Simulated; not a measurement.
# The 1T-HfTe2 bilayer (AA) under a gate, part 3 of 3

Wanted: Fermi level and gate voltage of the 1T-HfTe2 bilayer (AA) as it is charged.

Plane-wave DFT, PBE-D3(BJ), built-in PAW.

So far. Step 7 (Gated layer, added electrons 10×10¹³ per cm², start …): Against the uncharged case this takes +6.70 V.

## Step 8: Gated layer, added electrons -1×10¹³ per cm², start atoms

Contents of input.yaml:

```yaml
crystal:
  lattice:
    - [3.8957290558, 0.0, 0.0]
    - [-1.9478645279, 3.3738003286, 0.0]
    - [0.0, 0.0, 51.1165806604]
  atoms:
    - { symbol: Te, position: [0.6666666667, 0.3333333333, 0.4000658834] }
    - { symbol: Hf, position: [0.0, 0.0, 0.4352995077] }
    - { symbol: Te, position: [0.3333333333, 0.6666666667, 0.4703000807] }
    - { symbol: Te, position: [0.6666666667, 0.3333333333, 0.5296999193] }
    - { symbol: Hf, position: [0.0, 0.0, 0.5647004923] }
    - { symbol: Te, position: [0.3333333333, 0.6666666667, 0.5999341166] }
  periodic: [true, true, false]
  symmetry: { detect: true }
total_charge: 0.013143
kpoints:
  mp_grid: { grid: [42, 42, 1] }
hamiltonian:
  xc: pbe
  dispersion: d3bj
scf:
  occupations: { method: fermi_dirac, width: 0.02585 }
  convergence: { dr2_threshold: 1.0e-10 }
output:
  forces: true
  eigenvalues: true
  write_potential: true
  write_density: true
  volumetric_format: npy
external_charges:
  - { charge: 0, barrier: 10, axis: 3, height: 34.167, sigma: 0.25 }
  - { charge: -0.013143, axis: 3, height: 35.667, sigma: 0.5 }
```

The run is started by

```console
$ dft run input.yaml --threads 8 --pin off --max-ram 16384MiB --backend cpu --events-out ev --progress --plain --runs-dir out
```

Numbers of over 12 decimals in the logs are rounded to 6 here.

The log of the run:

```text
[...]
Crystal: 6 atoms, lattice volume = 671.846 Å³
Basis set: ecut = 420 eV, 13311 PW (Γ), exchange–correlation on 54×54×720 points (8 copies of the dense FFT grid, shifted against one another)
Bands: 70, of which v1, the nominal top of the filled ones, is band 58 counted from 1 (57 counted from 0)
Symmetry: 6 space group operations
k-points: 169 of 1764 (time reversal used)
[...]
--- Band table (eV; the first three rows and the last of 169) ---
  k-point 0: bands = [... 54 lower, -4.6720, -4.6720, -4.5044, -4.5044, -4.2061, -4.0527, -4.0527, -4.0358, ... 8 higher]
  k-point 1: bands = [... 54 lower, -4.7839, -4.7234, -4.6303, -4.5611, -4.1772, -4.0241, -4.0049, -3.9804, ... 8 higher]
  k-point 2: bands = [... 54 lower, -5.0328, -4.8820, -4.8437, -4.6863, -4.1712, -4.0028, -3.8869, -3.8616, ... 8 higher]
  k-point 168: bands = [... 54 lower, -7.4290, -7.4196, -7.1582, -7.1443, -3.3748, -3.3103, -3.1604, -3.1567, ... 8 higher]
[key lines of the parts left out:]
SCF converged after 13 iterations
Free energy (F): -59369.586597 eV
Fermi energy:    -5.030420 eV
```

Elapsed: 3.9 min, on 8 threads of Arm Neoverse V2, shared host; peak memory 5.6 GiB.

Against the uncharged case this takes -0.70 V.

## Step 9: Gated layer, added electrons -3×10¹³ per cm², start atoms

input.yaml: that of step 8 with these lines changed.

```diff
@@ -14,3 +14,3 @@
   symmetry: { detect: true }
-total_charge: 0.013143
+total_charge: 0.03943
 kpoints:
@@ -31,2 +31,2 @@
   - { charge: 0, barrier: 10, axis: 3, height: 34.167, sigma: 0.25 }
-  - { charge: -0.013143, axis: 3, height: 35.667, sigma: 0.5 }
+  - { charge: -0.03943, axis: 3, height: 35.667, sigma: 0.5 }
```

The log of the run:

```text
[...]
Crystal: 6 atoms, lattice volume = 671.846 Å³
Basis set: ecut = 420 eV, 13311 PW (Γ), exchange–correlation on 54×54×720 points (8 copies of the dense FFT grid, shifted against one another)
Bands: 70, of which v1, the nominal top of the filled ones, is band 58 counted from 1 (57 counted from 0)
Symmetry: 6 space group operations
k-points: 169 of 1764 (time reversal used)
[...]
--- Band table (eV; the first three rows and the last of 169) ---
  k-point 0: bands = [... 54 lower, -5.3609, -5.3609, -5.1897, -5.1897, -4.8883, -4.7502, -4.7502, -4.7221, ... 8 higher]
  k-point 1: bands = [... 54 lower, -5.4732, -5.4126, -5.3159, -5.2468, -4.8602, -4.7180, -4.7006, -4.6687, ... 8 higher]
  k-point 2: bands = [... 54 lower, -5.7223, -5.5681, -5.5333, -5.3727, -4.8558, -4.6941, -4.5818, -4.5498, ... 8 higher]
  k-point 168: bands = [... 54 lower, -8.1220, -8.0960, -7.8525, -7.8041, -4.0680, -3.9995, -3.8517, -3.8402, ... 8 higher]
[key lines of the parts left out:]
SCF converged after 14 iterations
Free energy (F): -59369.430196 eV
Fermi energy:    -5.735208 eV
```

Elapsed: 4 min, on 8 threads; peak memory 5.6 GiB; 32 min of CPU time.

Against the uncharged case this takes -2.10 V.

## Step 10: Gated layer, added electrons -6×10¹³ per cm²

input.yaml, the sections that differ from step 9:

```yaml
total_charge: 0.07886
kpoints:
  mp_grid: { grid: [42, 42, 1] }
  band_path:
    path: [[0, 0, 0], [0.5, 0, 0], [0.33333333, 0.33333333, 0], [0, 0, 0]]
    npoints: 16
output:
  forces: true
  eigenvalues: true
  dos: { projected: true, e_range: [-3, 3], de: 0.01 }
  write_potential: true
  write_density: true
  volumetric_format: npy
  elf: true
external_charges:
  - { charge: 0, barrier: 10, axis: 3, height: 34.167, sigma: 0.25 }
  - { charge: -0.07886, axis: 3, height: 35.667, sigma: 0.5 }
# crystal, hamiltonian, scf: as in step 9
```

The log of the run:

```text
[...]
Crystal: 6 atoms, lattice volume = 671.846 Å³
Basis set: ecut = 420 eV, 13311 PW (Γ), exchange–correlation on 54×54×720 points (8 copies of the dense FFT grid, shifted against one another)
Bands: 70, of which v1, the nominal top of the filled ones, is band 58 counted from 1 (57 counted from 0)
Symmetry: 6 space group operations
k-points: 169 of 1764 (time reversal used)
[...]
--- Band table (eV; the first three rows and the last of 169) ---
  k-point 0: bands = [... 54 lower, -6.4097, -6.4097, -6.2254, -6.2254, -5.9238, -5.8120, -5.8120, -5.7572, ... 8 higher]
  k-point 1: bands = [... 54 lower, -6.5226, -6.4618, -6.3519, -6.2833, -5.8974, -5.7736, -5.7607, -5.7076, ... 8 higher]
  k-point 2: bands = [... 54 lower, -6.7718, -6.6047, -6.5828, -6.4100, -5.8963, -5.7409, -5.6407, -5.5931, ... 8 higher]
  k-point 168: bands = [... 54 lower, -9.1736, -9.1308, -8.9048, -8.7955, -5.1234, -5.0391, -4.9016, -4.8783, ... 8 higher]
[key lines of the parts left out:]
SCF converged after 15 iterations
Free energy (F): -59369.130982 eV
Fermi energy:    -6.805224 eV
```

Run time: 4.8 min. Hardware: 8 threads; peak memory 5.5 GiB.

Against the uncharged case this takes -4.23 V.

## Step 11: Gated layer, added electrons -10×10¹³ per cm²

input.yaml: that of step 10 with these lines changed.

```diff
@@ -14,3 +14,3 @@
   symmetry: { detect: true }
-total_charge: 0.07886
+total_charge: 0.131434
 kpoints:
@@ -36,2 +36,2 @@
   - { charge: 0, barrier: 10, axis: 3, height: 34.167, sigma: 0.25 }
-  - { charge: -0.07886, axis: 3, height: 35.667, sigma: 0.5 }
+  - { charge: -0.131434, axis: 3, height: 35.667, sigma: 0.5 }
```

The log of the run:

```text
[...]
Crystal: 6 atoms, lattice volume = 671.846 Å³
Basis set: ecut = 420 eV, 13311 PW (Γ), exchange–correlation on 54×54×720 points (8 copies of the dense FFT grid, shifted against one another)
Bands: 70, of which v1, the nominal top of the filled ones, is band 58 counted from 1 (57 counted from 0)
Symmetry: 6 space group operations
k-points: 169 of 1764 (time reversal used)
[...]
--- Band table (eV; the first three rows and the last of 169) ---
  k-point 0: bands = [... 54 lower, -7.8362, -7.8362, -7.6169, -7.6169, -7.3261, -7.2539, -7.2539, -7.1459, ... 8 higher]
  k-point 1: bands = [... 54 lower, -7.9500, -7.8886, -7.7430, -7.6755, -7.3042, -7.2060, -7.2013, -7.1008, ... 8 higher]
  k-point 2: bands = [... 54 lower, -8.1994, -8.0100, -7.9962, -7.8032, -7.3094, -7.1512, -7.0804, -7.0018, ... 8 higher]
  k-point 168: bands = [... 54 lower, -10.5855, -10.5425, -10.3252, -10.1202, -6.5595, -6.4314, -6.3246, -6.2854, ... 8 higher]
[key lines of the parts left out:]
SCF converged after 14 iterations
Free energy (F): -59368.609573 eV
Fermi energy:    -8.255132 eV
```

Run time: 4.2 min. Hardware: 8 threads; peak memory 5.5 GiB.

Against the uncharged case this takes -7.12 V.

## Step 12: The series together

This step: plane-wave DFT, PBE-D3(BJ), built-in PAW; charging by gates.

The potential behind each gate is read from every run and counted from the uncharged case.

Voltage on the gate against the layer's Fermi level, from the uncharged case. Gate voltage against added electrons:

| added electrons (10¹³ per cm²) | gate voltage (V) |
| --- | --- |
| -10.00 | -7.12 |
| -6.00 | -4.23 |
| -3.00 | -2.10 |
| -1.00 | -0.696 |
| 0.00 | 0 |
| 1.00 | 0.692 |
| 3.00 | 2.06 |
| 6.00 | 4.08 |
| 10.00 | 6.70 |

Charge step over voltage step between neighbouring densities. Table of total capacitance by added electrons:

| added electrons (10¹³ per cm²) | total capacitance (µF/cm²) |
| --- | --- |
| -8.00 | 2.22 |
| -4.50 | 2.26 |
| -2.00 | 2.28 |
| -0.50 | 2.30 |
| 0.50 | 2.32 |
| 2.00 | 2.34 |
| 4.50 | 2.38 |
| 8.00 | 2.45 |

Work function of the face away from the gate. Table of work function of the far face by added electrons:

| added electrons (1e13 /cm²) | work function of the far face (eV) |
| --- | --- |
| -10.00 | 4.73 |
| -6.00 | 4.72 |
| -3.00 | 4.72 |
| -1.00 | 4.71 |
| 0.00 | 4.71 |
| 1.00 | 4.70 |
| 3.00 | 4.70 |
| 6.00 | 4.70 |
| 10.00 | 4.69 |

By hand: 10¹³ electrons per cm² are 0.001 e/Å², which by Gauss's law end a field of 0.181 V/Å. At 10×10¹³ holes per cm² the field towards a gate is 1.810 V/Å, which over the 5 Å from the outer atoms would drop 9.05 V; the run needs 7.12 V.

## Step 13: The same run with other settings

This step: plane-wave DFT, PBE-D3(BJ), built-in PAW.

A run with a changed input: it repeats the earlier run at 1 × 10¹³ added electrons per cm² with scf.mixing.algorithm to broyden, scf.mixing.beta to 0.7 and scf.mixing.ndim to 8.

input.yaml, the sections that differ from step 11:

```yaml
total_charge: -0.013143
kpoints:
  mp_grid: { grid: [42, 42, 1] }
scf:
  occupations: { method: fermi_dirac, width: 0.02585 }
  convergence: { dr2_threshold: 1.0e-10 }
  mixing: { algorithm: broyden, beta: 0.7, ndim: 8 }
output:
  forces: true
  eigenvalues: true
  write_potential: true
  write_density: true
  volumetric_format: npy
external_charges:
  - { charge: 0, barrier: 10, axis: 3, height: 34.167, sigma: 0.25 }
  - { charge: 0.013143, axis: 3, height: 35.667, sigma: 0.5 }
# crystal, hamiltonian: as in step 11
```

The log of the run:

```text
[...]
Crystal: 6 atoms, lattice volume = 671.846 Å³
Basis set: ecut = 420 eV, 13311 PW (Γ), exchange–correlation on 54×54×720 points (8 copies of the dense FFT grid, shifted against one another)
Bands: 70, of which v1, the nominal top of the filled ones, is band 58 counted from 1 (57 counted from 0)
Symmetry: 6 space group operations
k-points: 169 of 1764 (time reversal used)
[...]
SCF iter  13: F=-59369.708985 eV  HF=-59369.708985 eV  |F-HF|=1.11e-9  |Δ(HF+E_count)|=   1.38e-9  Δρ=1.19e-8  dr2=8.25e-13  ethr=1.00e-12  ⟨swp⟩=8.9  Hψ=72142  notcnv=0
SCF 1 converged in 13 iterations: F = -59369.708985 eV  dr2 = 8.25e-13
[...]
SCF converged after 13 iterations
Stability not checked: this state was not tested for a lower state beside it, because the mixer in use, unlike msr1, does not test its closes by its own steps (another_mixer; see scf.mixing.algorithm and scf.lower_state_search)
[...]
Free energy (F): -59369.708985 eV
[...]
Internal energy: -59369.705044 eV  (E = F + TS)
E sigma→0 (E₀):  -59369.707014 eV
Entropy (-TS):   -0.003940 eV (-0.657 meV/atom)
Fermi energy:    -4.333963 eV
[...]
--- Forces (eV/Å), atoms and charges each counted from 1 ---
  atom   1  Te     0.00000000     0.00000000     0.01134628
  atom   2  Hf    -0.00000000    -0.00000000    -0.00180240
  atom   3  Te    -0.00000000    -0.00000000    -0.00698945
  atom   4  Te     0.00000000     0.00000000     0.01639749
  atom   5  Hf     0.00000000     0.00000000    -0.01693877
  atom   6  Te    -0.00000000    -0.00000000    -0.01601296
  external charge   1     0.00000000     0.00000000     0.01518819
  external charge   2     0.00000000     0.00000000    -0.00118832
  max |Σ_I F_I| component, the external charges' with the atoms': 6.17e-8 eV/Å
--- Band table (eV; the first three rows and the last of 169) ---
  k-point 0: bands = [... 54 lower, -3.9918, -3.9918, -3.8242, -3.8242, -3.5314, -3.3676, -3.3676, -3.3505, ... 8 higher]
  k-point 1: bands = [... 54 lower, -4.1033, -4.0430, -3.9498, -3.8804, -3.5020, -3.3391, -3.3200, -3.2963, ... 8 higher]
  k-point 2: bands = [... 54 lower, -4.3521, -4.2010, -4.1628, -4.0051, -3.4943, -3.3180, -3.2025, -3.1802, ... 8 higher]
  k-point 168: bands = [... 54 lower, -6.7556, -6.7430, -6.4855, -6.4707, -2.6906, -2.6257, -2.4810, -2.4766, ... 8 higher]
```

Run time: 3.9 min. Hardware: 8 threads; peak memory 5.5 GiB; 31 min of CPU time.

This step gave:

```yaml
energy_at_zero_smearing: -59369.7070 eV
potential_beyond_the_upper_barrier_and_gate_less_the_barrier_from_the_fermi_level: 3.963 eV
```

| quantity | this run | earlier run | difference |
| --- | --- | --- | --- |
| potential beyond the upper barrier and gate, less the barrier, from the Fermi level (eV) | 3.963 | 3.963 | 0 |

Nothing in the table moves by 0.01 in its unit.

## Step 14: Varying the input: crystal.symmetry = {"detect": false}

Another changed input: it repeats the earlier run at 1 × 10¹³ added electrons per cm² with crystal.symmetry from detect: true to detect: false.

input.yaml: that of step 13 with these lines changed.

```diff
@@ -13,3 +13,3 @@
   periodic: [true, true, false]
-  symmetry: { detect: true }
+  symmetry: { detect: false }
 total_charge: -0.013143
@@ -23,3 +23,2 @@
   convergence: { dr2_threshold: 1.0e-10 }
-  mixing: { algorithm: broyden, beta: 0.7, ndim: 8 }
 output:
```

The log of the run:

```text
[...]
Crystal: 6 atoms, lattice volume = 671.846 Å³
Basis set: ecut = 420 eV, 13311 PW (Γ), exchange–correlation on 54×54×720 points (8 copies of the dense FFT grid, shifted against one another)
Bands: 70, of which v1, the nominal top of the filled ones, is band 58 counted from 1 (57 counted from 0)
Symmetry: 1 space group operations
k-points: 884 of 1764 (time reversal used)
[...]
SCF iter  12: F=-59369.708985 eV  HF=-59369.708985 eV  |F-HF|=1.73e-9  |Δ(HF+E_count)|=   5.54e-9  Δρ=7.87e-8  dr2=9.81e-11  ethr=1.00e-12  ⟨swp⟩=27.7  Hψ=561280  notcnv=0
SCF 1 converged in 12 iterations: F = -59369.708985 eV  dr2 = 9.81e-11
[...]
SCF converged after 12 iterations
the last check of whether an eigenvalue changes by more than its tolerance under the output density was not made (no_room)
Free energy (F): -59369.708985 eV
[...]
Internal energy: -59369.705044 eV  (E = F + TS)
E sigma→0 (E₀):  -59369.707014 eV
Entropy (-TS):   -0.003940 eV (-0.657 meV/atom)
Fermi energy:    -4.333961 eV
[...]
--- Forces (eV/Å), atoms and charges each counted from 1 ---
  atom   1  Te     0.00000000     0.00000000     0.01134813
  atom   2  Hf    -0.00000000     0.00000000    -0.00180253
  atom   3  Te     0.00000000    -0.00000000    -0.00699041
  atom   4  Te    -0.00000000     0.00000000     0.01639824
  atom   5  Hf     0.00000000    -0.00000000    -0.01694099
  atom   6  Te     0.00000000    -0.00000000    -0.01601084
  external charge   1     0.00000000     0.00000000     0.01518823
  external charge   2     0.00000000     0.00000000    -0.00118832
  max |Σ_I F_I| component, the external charges' with the atoms': 1.51e-6 eV/Å
--- Band table (eV; the first three rows and the last of 884) ---
  k-point 0: bands = [... 54 lower, -3.9918, -3.9918, -3.8242, -3.8242, -3.5314, -3.3676, -3.3676, -3.3505, ... 8 higher]
  k-point 1: bands = [... 54 lower, -4.1033, -4.0429, -3.9498, -3.8804, -3.5020, -3.3391, -3.3200, -3.2963, ... 8 higher]
  k-point 2: bands = [... 54 lower, -4.3521, -4.2010, -4.1627, -4.0051, -3.4943, -3.3180, -3.2025, -3.1802, ... 8 higher]
  k-point 883: bands = [... 54 lower, -6.4606, -5.8746, -5.4750, -5.2113, -4.5105, -4.3605, -1.7237, -1.7158, ... 8 higher]
```

Elapsed: 17 min, on 8 threads; peak memory 16 GiB; 2.2 h of CPU time.

| quantity | this run | earlier run | difference |
| --- | --- | --- | --- |
| potential beyond the upper barrier and gate, less the barrier, from the Fermi level (eV) | 3.963 | 3.963 | 0 |

Nothing in the table moves by 0.01 in its unit. The run took 12 SCF cycles against 13.

## Step 15: Outcome

| Property | Result |
| --- | --- |
| gap with uncharged gates | none |
| gate voltage at 10×10¹³ holes per cm² | -7.12 V |
| gate voltage at 10×10¹³ electrons per cm² | +6.70 V |
| total capacitance near 8×10¹³ holes per cm² | 2.22 µF/cm² |

What this shows: Putting 10×10¹³ holes per cm² on the layer takes -7.12 V on the gate; how far the Fermi level moves against the bands is taken for single layers without spin and with an even electron count alone. Plates 5 Å apart would give 1.77 µF/cm² in vacuum; the computed total runs from 2.2 to 2.45 µF/cm². A value over that of the plates means that the screening charge has its centre outside the outer atoms; a low density of states works the other way. Few carriers sample few k-points, so the slopes at the lowest densities depend on the mesh and on the temperature. The gates are charged sheets behind model barriers, not atoms. The main runs have no spin polarisation; a magnetic state could lie lower and would change these results. Spin-orbit coupling is left out, which matters for the bands of elements this heavy.

[Logs are printed without paths, hosts, clocks, repeated set-up lines and the standing remarks that a program may print on its own settings, such as how far it seeks lower states.]

[Hosts, paths, dates, database ids (printed as entryN), source tags and the programs' standing remarks are cut or masked in the printed files.]

[Maps of the electrostatic potential energy from the program leave out the sawtooth potential of an applied field or a dipole correction, so their vacuum need not be flat; planar profiles and work functions include it.]
